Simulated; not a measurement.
# Photoemission of the MXene W3C2 with S ends, part 3 of 5

Wanted: the XPS lines and the band structure of the MXene W3C2 with S ends. Spin–orbit coupling is left out of the bands throughout.

DFT, LDA, plane-wave PAW, default files, scalar-relativistic.

So far, work function, upper face (eV): step 2 (relaxing the atoms) 5.01.

## (3) Layer-resolved bands, DOS and potential (continued)

Shapes are the site's partial DOS without matrix elements, which overweights lines from ligand s bands. Table of intensity by emission energy less the core level's binding energy, zero at the Fermi level; read off at these points; 7 of 10 lines; values in % of the unpolarised maximum:

```tsv
emission energy less the core level's binding energy (eV)	S K-beta	S K-beta, E along x	S K-beta, E along y	S K-beta, E along z	S L2,3	W L-beta5	C K
-17.50	0.432	0.422	0.422	0.450	1.26	10.5	0.129
-17.00	0.507	0.494	0.494	0.532	1.81	11.8	0.151
-16.50	0.630	0.608	0.608	0.673	2.97	13.4	0.185
-16.00	0.863	0.821	0.821	0.946	6.58	15.4	0.263
-15.50	1.30	1.25	1.25	1.39	15.8	17.6	0.480
-15.00	1.94	1.95	1.95	1.92	28.6	20.1	0.779
-14.50	2.68	2.75	2.75	2.55	45.2	22.9	1.10
-14.00	3.31	3.26	3.26	3.41	80.4	25.6	1.67
-13.50	3.15	2.86	2.86	3.74	95.8	28.1	1.84
-13.00	2.38	2.12	2.12	2.89	50.3	30.1	1.69
-12.50	1.91	1.78	1.78	2.18	25.3	31.6	1.65
-12.00	1.67	1.62	1.62	1.75	11.9	33.0	1.10
-11.50	1.60	1.60	1.60	1.60	4.91	34.4	0.794
-11.00	1.74	1.76	1.76	1.70	2.49	36.4	0.885
-10.50	2.09	2.14	2.14	1.99	1.67	39.3	1.22
-10.00	2.73	2.84	2.84	2.53	1.31	43.4	2.16
-9.50	4.04	4.22	4.22	3.67	1.50	48.6	6.68
-9.00	5.98	6.15	6.15	5.64	2.42	55.1	15.0
-8.50	8.80	9.26	9.26	7.87	3.01	62.6	24.2
-8.00	14.9	16.7	16.7	11.2	3.22	70.7	31.4
-7.50	22.8	25.1	25.1	18.2	4.96	79.2	44.5
-7.00	32.7	36.9	36.9	24.3	4.50	87.1	47.4
-6.50	50.2	59.3	59.3	32.0	2.67	93.8	70.5
-6.00	64.5	70.8	70.8	52.0	3.71	98.2	97.0
-5.50	67.5	67.5	67.5	67.5	4.80	100.0	71.6
-5.00	69.8	65.8	65.8	77.8	5.66	99.1	40.9
-4.50	70.9	59.6	59.6	93.4	5.43	96.5	14.8
-4.00	81.9	64.7	64.7	116	7.40	92.9	10.8
-3.58	99.1	79.5	79.5	138	10.4	89.6	16.1
-3.50	99.7	80.7	80.7	138	10.4	89.0	15.5
-3.38	98.1	81.1	81.1	132	9.63	88.1	13.7
-3.00	79.8	73.8	73.8	91.8	4.58	85.1	8.88
-2.50	59.9	60.7	60.7	58.1	1.67	81.3	15.1
-2.00	41.7	41.1	41.1	42.9	0.812	77.5	16.9
-1.50	27.1	25.9	25.9	29.3	0.794	73.2	15.7
-1.00	24.0	24.4	24.4	23.0	0.745	68.1	18.5
-0.50	22.2	23.5	23.5	19.0	0.619	61.9	17.3
0.00	15.1	15.4	15.4	12.0	0.491	54.8	7.94
0.50	6.06	5.98	5.98	5.37	0.121	47.4	0.779
1.00	3.43	3.36	3.36	3.32	0.101	40.4	0.441
```

Window up to 1.1 eV. Shell moments, by row:

```tsv
element	shell	occupied states an atom	centre of occupied part (eV)	rms width of occupied part (eV)	centre up to the window's top (eV)	rms width up to the window's top (eV)
S	3s	1.777	-12.55	3.185	-12.44	3.391
S	3p	4.288	-4.363	2.179	-3.991	2.47
W	6s	0.5209	-11.12	3.974	-10.73	4.433
W	6p*	0.2498	-6.104	3.82	-5.212	4.23
W	5d	4.806	-5.333	3.456	-4.049	3.929
C	2s	1.231	-12	2.68	-11.83	3.032
C	2p	3.338	-5.713	2.351	-5.313	2.751
```

The spectra weight each projected shell by its atomic cross section (Dirac–Hartree–Slater) and angular factor, for linear light with the analyser at 10° from the polarisation. Broadening, on top of any smearing of the DOS itself: a Gaussian of 0.2 eV and a Lorentzian of 0.05 eV plus 0.03 times the binding energy (full widths), Fermi edge at 300 K. Each atom is damped by exp[−depth/(λ cos θ)], θ = 30° from the normal, λ from the universal curve. Curves are cut 10 eV under the photon energy, above any shell that the free atom's threshold puts out of reach, or at the lower edge of the window: 11.2 eV at 21.2 eV, 17.8 eV at 60 eV, 17.8 eV at 150 eV, 17.8 eV at 1486.7 eV and 17.8 eV at 8047.8 eV. A star in tables and legends marks shells that hold the states left over by the projection (0.9 % of the filled ones), a stand-in for orbitals that the files don't project on. Dipole terms alone, which is rough above 3 keV; no background, satellites or final-state effects.

How the area divides among the shells (%):

```tsv
shell	21.2 eV	60 eV	150 eV	1486.7 eV	8047.8 eV
S 3s	0.0	8.9	20.5	15.6	18.7
S 3p	16.8	13.6	45.7	6.9	1.2
W 6s	0.0	0.1	0.6	1.6	6.6
W 5d	57.7	54.0	10.1	72.1	70.9
C 2s	0.3	7.9	14.5	3.4	1.7
C 2p	24.9	15.5	8.5	0.1	0.0
```

Cross sections used, in Mb an electron:

```tsv
shell	21.2 eV	60 eV	150 eV	1486.7 eV	8047.8 eV
S 3s	-	0.19	0.067	9.8e-4	1.5e-5
S 3p	1.1	0.18	0.071	2.5e-4	8.4e-7
W 6s	0.033	0.014	0.0060	2.4e-4	1.2e-5
W 5d	5.5	0.55	0.012	0.0015	1.9e-5
C 2s	0.58	0.38	0.084	3.1e-4	2.0e-6
C 2p	2.7	0.33	0.024	9.8e-6	1.2e-8
```

Regions along c: top from 13.2 to 19.4 Å, middle from 9.6 to 13.2 Å.

States with weight above 0.08 nearest the zero at K of the zone, within the window kept, -7.9 to 1.4 eV (levels that the program groups as degenerate share a row):

```tsv
E (eV)	weight, total	weight, top	weight, middle
-6.43	2.00	0.94	0.12
-6.00	1.00	0.16	0.68
-5.57	2.00	0.39	1.21
-4.94	2.00	0.78	0.44
-4.48	1.00	0.47	0.05
-4.44	1.00	0.48	0.03
-0.67	1.00	0.13	0.75
-0.52	2.00	0.54	0.92
0.62	2.00	0.80	0.40
0.85	1.00	0.39	0.23
```

States with weight above 0.08 nearest the zero at Γ of the zone, within the window kept, -7.9 to 1.4 eV (levels that the program groups as degenerate share a row):

```tsv
E (eV)	weight, total	weight, top	weight, middle
-4.43	1.00	0.35	0.30
-3.05	2.00	0.54	0.91
-3.00	1.00	0.40	0.21
-2.31	2.00	0.52	0.96
-2.04	1.00	0.28	0.45
-1.10	2.00	0.80	0.39
-0.60	2.00	0.67	0.66
0.19	1.00	0.17	0.66
0.57	2.00	0.52	0.95
1.34	1.00	0.22	0.56
```

States with weight above 0.08 nearest the zero at M of the zone, within the window kept, -7.9 to 1.4 eV (levels that the program groups as degenerate share a row):

```tsv
E (eV)	weight, total	weight, top	weight, middle
-5.70	1.00	0.30	0.40
-5.61	1.00	0.36	0.29
-5.06	1.00	0.24	0.53
-3.45	1.00	0.45	0.10
-3.41	1.00	0.44	0.11
-2.96	1.00	0.42	0.15
-2.18	1.00	0.36	0.29
-1.34	1.00	0.22	0.56
0.53	1.00	0.20	0.60
0.83	1.00	0.16	0.68
```

The largest force component on a free atom is 0.001 eV/Å, so the atoms are at rest for these settings too. At the Fermi level the DOS is 2.56 states/eV a cell, and on the broadened curves W 5d holds 58 % of the total there.

## (4) Core levels by total-energy differences

System of this step: W3C2S2. The cell holds 28 atoms: 8 S, 12 W and 8 C. Cell: a = 6.228 Å, b = 6.228 Å, c = 22.800 Å, α = 90.0°, β = 90.0°, γ = 120.0°. It derives from W3C2. How the cell was made: MXene sheet; termination: S; lattice typed at the start. Regions: L1, 4 atoms (4 S); L2, 4 atoms (4 W); L3, 4 atoms (4 C); in, 8 atoms (4 W and 4 C); rest, 8 atoms (4 W and 4 S). Vacuum lies along c.

XPS shifts tell sites apart. Each chosen atom gets a core hole in a self-consistent pass of its own, in a cell repeated 2×2×1 to part the hole from its images.

Input file input.yaml:

```yaml
crystal:
  lattice:
    - [6.2281200823, 0.0, 0.0]
    - [-3.1140600411, 5.3937102091, 0.0]
    - [0.0, 0.0, 22.8]
  atoms:
    - { symbol: S, position: [0.3333333333, 0.1666666667, 0.6755894764] }
    - { symbol: S, position: [0.3333333333, 0.6666666667, 0.6755894764] }
    - { symbol: S, position: [0.8333333333, 0.1666666667, 0.6755894764] }
    - { symbol: S, position: [0.8333333333, 0.6666666667, 0.6755894764] }
    - { symbol: W, position: [0.1666666667, 0.3333333333, 0.6043151447] }
    - { symbol: W, position: [0.1666666667, 0.8333333333, 0.6043151447] }
    - { symbol: W, position: [0.6666666667, 0.3333333333, 0.6043151447] }
    - { symbol: W, position: [0.6666666667, 0.8333333333, 0.6043151447] }
    - { symbol: C, position: [0.0, 0.0, 0.552891709] }
    - { symbol: C, position: [0.0, 0.5, 0.552891709] }
    - { symbol: C, position: [0.5, 0.0, 0.552891709] }
    - { symbol: C, position: [0.5, 0.5, 0.552891709] }
    - { symbol: W, position: [0.3333333333, 0.1666666667, 0.5] }
    - { symbol: W, position: [0.3333333333, 0.6666666667, 0.5] }
    - { symbol: W, position: [0.8333333333, 0.1666666667, 0.5] }
    - { symbol: W, position: [0.8333333333, 0.6666666667, 0.5] }
    - { symbol: C, position: [0.1666666667, 0.3333333333, 0.447108291] }
    - { symbol: C, position: [0.1666666667, 0.8333333333, 0.447108291] }
    - { symbol: C, position: [0.6666666667, 0.3333333333, 0.447108291] }
    - { symbol: C, position: [0.6666666667, 0.8333333333, 0.447108291] }
    - { symbol: W, position: [0.0, 0.0, 0.3956848553] }
    - { symbol: W, position: [0.0, 0.5, 0.3956848553] }
    - { symbol: W, position: [0.5, 0.0, 0.3956848553] }
    - { symbol: W, position: [0.5, 0.5, 0.3956848553] }
    - { symbol: S, position: [0.3333333333, 0.1666666667, 0.3244105236] }
    - { symbol: S, position: [0.3333333333, 0.6666666667, 0.3244105236] }
    - { symbol: S, position: [0.8333333333, 0.1666666667, 0.3244105236] }
    - { symbol: S, position: [0.8333333333, 0.6666666667, 0.3244105236] }
kpoints:
  mp_grid: { grid: [6, 6, 1] }
scf:
  occupations: { method: fermi_dirac, width: 0.05 }
  n_extra_bands: 8
hamiltonian:
  xc: lda
  pseudopotentials: { kind: paw }
output:
  forces: true
  write_potential: true
  volumetric_format: []
  core_levels:
    shells: { C: "1s", S: "2p", W: "4f" }
    counted_from: fermi_level
    add_spin: false
```

The run is started by

```bash
> dft run input.yaml --threads 4 --pin off --max-ram 12288MiB --backend cpu --events-out ev --progress --plain --runs-dir out
```

Numbers of over 12 decimals in the logs are rounded to 6 here.

Output:

```text
[...]
Crystal: 28 atoms, lattice volume = 765.913 Å³
Basis set: ecut = 420 eV, 15005 PW (Γ)
Bands: 132, of which v1, the nominal top of the filled ones, is band 124 counted from 1 (123 counted from 0)
Symmetry: 48 space group operations
[...]
k-points: 7 of 36
[...]
SCF iter   1: F=—  HF=-130462.811821 eV  |F-HF|=—  |Δ(HF+E_count)|=         —  Δρ=7.38e-3  dr2=6.88e-1  ethr=1.77e-3  ⟨swp⟩=9.6  Hψ=5131  notcnv=0
[...]
SCF iter   7: F=-130462.710343 eV  HF=-130462.710343 eV  |F-HF|=1.17e-8  |Δ(HF+E_count)|=   4.96e-7  Δρ=2.74e-6  dr2=4.08e-8  ethr=4.03e-11  ⟨swp⟩=14.6  Hψ=10429  notcnv=0
SCF 1 converged in 7 iterations: F = -130462.710343 eV  dr2 = 4.08e-8
[...]
── core hole 1/4: 2p of S 0 ──
── 2p of S 0: 161.852 eV over the cell without the hole, in 10 iterations ──
── core hole 2/4: 4f of W 4 ──
── 4f of W 4: 33.269 eV over the cell without the hole, in 10 iterations ──
── core hole 3/4: 1s of C 8 ──
── 1s of C 8: 280.087 eV over the cell without the hole, in 10 iterations ──
── core hole 4/4: 4f of W 12 ──
── 4f of W 12: 33.735 eV over the cell without the hole, in 10 iterations ──
SCF converged after 7 iterations
Free energy (F): -130462.710343 eV
[...]
Internal energy: -130462.622506 eV  (E = F + TS)
E sigma→0 (E₀):  -130462.666425 eV
Entropy (-TS):   -0.087837 eV (-3.137 meV/atom)
Fermi energy:    5.479518 eV
[...]
--- Forces (eV/Å), atoms counted from 1 ---
  atom   1  S     -0.00000000    -0.00000000     0.00008710
  atom   2  S     -0.00000000    -0.00000000     0.00008710
  atom   3  S     -0.00000000    -0.00000000     0.00008710
  atom   4  S     -0.00000000    -0.00000000     0.00008710
  atom   5  W     -0.00000000    -0.00000000     0.00147426
  atom   6  W     -0.00000000    -0.00000000     0.00147426
  atom   7  W     -0.00000000    -0.00000000     0.00147426
  atom   8  W     -0.00000000    -0.00000000     0.00147426
  atom   9  C     -0.00000000    -0.00000000     0.00012986
  atom  10  C      0.00000000    -0.00000000     0.00012986
  atom  11  C     -0.00000000    -0.00000000     0.00012986
  atom  12  C      0.00000000    -0.00000000     0.00012986
  atom  13  W      0.00000000    -0.00000000    -0.00000000
  atom  14  W     -0.00000000    -0.00000000    -0.00000000
  atom  15  W      0.00000000     0.00000000     0.00000000
  atom  16  W      0.00000000     0.00000000     0.00000000
  atom  17  C      0.00000000     0.00000000    -0.00012986
  atom  18  C     -0.00000000     0.00000000    -0.00012986
  atom  19  C      0.00000000     0.00000000    -0.00012986
  atom  20  C     -0.00000000     0.00000000    -0.00012986
  atom  21  W      0.00000000     0.00000000    -0.00147426
  atom  22  W      0.00000000     0.00000000    -0.00147426
  atom  23  W      0.00000000     0.00000000    -0.00147426
  atom  24  W      0.00000000     0.00000000    -0.00147426
  atom  25  S      0.00000000     0.00000000    -0.00008710
  atom  26  S      0.00000000     0.00000000    -0.00008710
  atom  27  S      0.00000000     0.00000000    -0.00008710
  atom  28  S      0.00000000     0.00000000    -0.00008710
  max |Σ_I F_I| component: 7.29e-17 eV/Å
--- Band table (eV; the first three rows and the last of 7) ---
  k-point 0: bands = [... 120 lower, 4.3794, 4.8825, 4.8825, 5.6721, 6.0092, 6.0092, 6.0092, 6.0520, ... 4 higher]
  k-point 1: bands = [... 120 lower, 4.5897, 4.9891, 5.3161, 5.8414, 5.9423, 5.9423, 5.9864, 6.0189, ... 4 higher]
  k-point 2: bands = [... 120 lower, 5.0445, 5.1454, 5.1454, 5.1468, 5.2487, 5.7839, 5.9702, 5.9988, ... 4 higher]
  k-point 6: bands = [... 120 lower, 4.7039, 4.8072, 4.9622, 4.9622, 5.6638, 5.6638, 5.6638, 6.0302, ... 4 higher]
--- Core levels from the Fermi level (as output.core_levels.counted_from types it; a hole's nearest image at 6.2 Å) ---
  the holes have no spin, as output.core_levels.add_spin types it
  atom         alike  shell      binding/eV   shift/eV difference/eV images/eV   SCF
  S 0              8     2p         161.852     +0.000       161.852         –    10
  W 4              8     4f          33.269     +0.000        33.269         –    10
  C 8              8     1s         280.087     +0.000       280.087         –    10
  W 12             4     4f          33.735     +0.466        33.735         –    10
  the dataset of S with a 2p hole: scattering error 0.001 eV (0.001 eV in the local channel); free atom: scalar-relativistic, large and small components
  the two lines of S's 2p: 2p1/2 +0.804 eV and 2p3/2 -0.402 eV off its levels, 1 : 2 in strength
  the dataset of W with a 4f hole: scattering error 0.074 eV; outside its bounds: its channels together can move a line by 0.076 eV; free atom: scalar-relativistic, large and small components
  the two lines of W's 4f: 4f5/2 +1.218 eV and 4f7/2 -0.914 eV off its levels, 3 : 4 in strength
  the dataset of C with a 1s hole: scattering error 0.003 eV (0.001 eV in the local channel); free atom: scalar-relativistic, large and small components
```

The job ended after 2.5 min (4 threads of Intel Xeon Platinum 8175M at 2.50GHz (Skylake/Cascade Lake), shared host; peak memory 2.8 GiB).

This step gave:

```
free energy             : -130462.7103 eV
energy at zero smearing : -130462.6664 eV
smearing term TS        : 0.08784 eV
symmetry operations     : 48
```

Levels are total-energy differences with one electron taken from the core. The electron goes to the Fermi level, so the difference is a binding energy from E_F. The hole's nearest image is 6.2 Å away, and the holes carry no spin, so absolute levels are rough.

```tsv
atom	region	shell	level (eV)	shift (eV)	potential at nucleus, shift (V)	j lines (eV)	doubts
S1	layer 1	2p	161.85	-	+0.00	162.66 / 161.45	-
W5	layer 2	4f	33.27	-0.47	-0.32	34.49 / 32.36	dataset error 0.07 eV
C9	layer 3	1s	280.09	-	+0.00	-	-
W13	inner group	4f	33.74	+0.00	+0.00	34.95 / 32.82	dataset error 0.07 eV
```

Levels of p, d and f shells are means over their two j lines, weighted by degeneracy; the splitting comes from the atom's own solve. Shifts count from the last listed atom of each element. A higher potential at the nucleus binds core electrons more tightly, so that column is a rough initial-state shift.

The W 4f lines of the listed atoms alone (other atoms of the cell aren't counted), as Gaussians 0.3 eV wide, no depth weighting. Table of intensity by W 4f level; read off at these points:

```tsv
W 4f level (eV)	intensity (%)
31.80	0.00793
31.90	0.175
32.00	2.06
32.10	13.4
32.20	47.5
32.30	90.6
32.35	99.6
32.40	94.3
32.50	56.8
32.60	38.2
32.70	66.0
32.80	98.7
32.82	99.8
32.90	82.5
33.00	37.6
33.10	9.27
33.20	1.22
33.30	0.0908
33.40	0.00362
33.50	0
33.60	0
33.70	0
33.80	0
33.90	0.00179
34.00	0.0512
34.10	0.752
34.20	5.89
34.30	25.3
34.40	58.9
34.49	74.8
34.50	74.4
34.60	52.4
34.70	29.1
34.80	40.0
34.90	68.7
34.95	74.8
35.00	70.1
35.10	38.9
35.20	11.7
35.30	1.91
35.40	0.163
35.50	0.00808
```

(Continued in part 4 of 5.)

[Logs are printed without paths, hosts, clocks, repeated set-up lines and the standing remarks that a program may print on its own settings, such as how far it seeks lower states.]

[Hosts, paths, dates, database ids (printed as entryN), source tags and the programs' standing remarks are cut or masked in the printed files.]

[Maps of the electrostatic potential energy from the program leave out the sawtooth potential of an applied field or a dipole correction, so their vacuum need not be flat; work functions include it.]
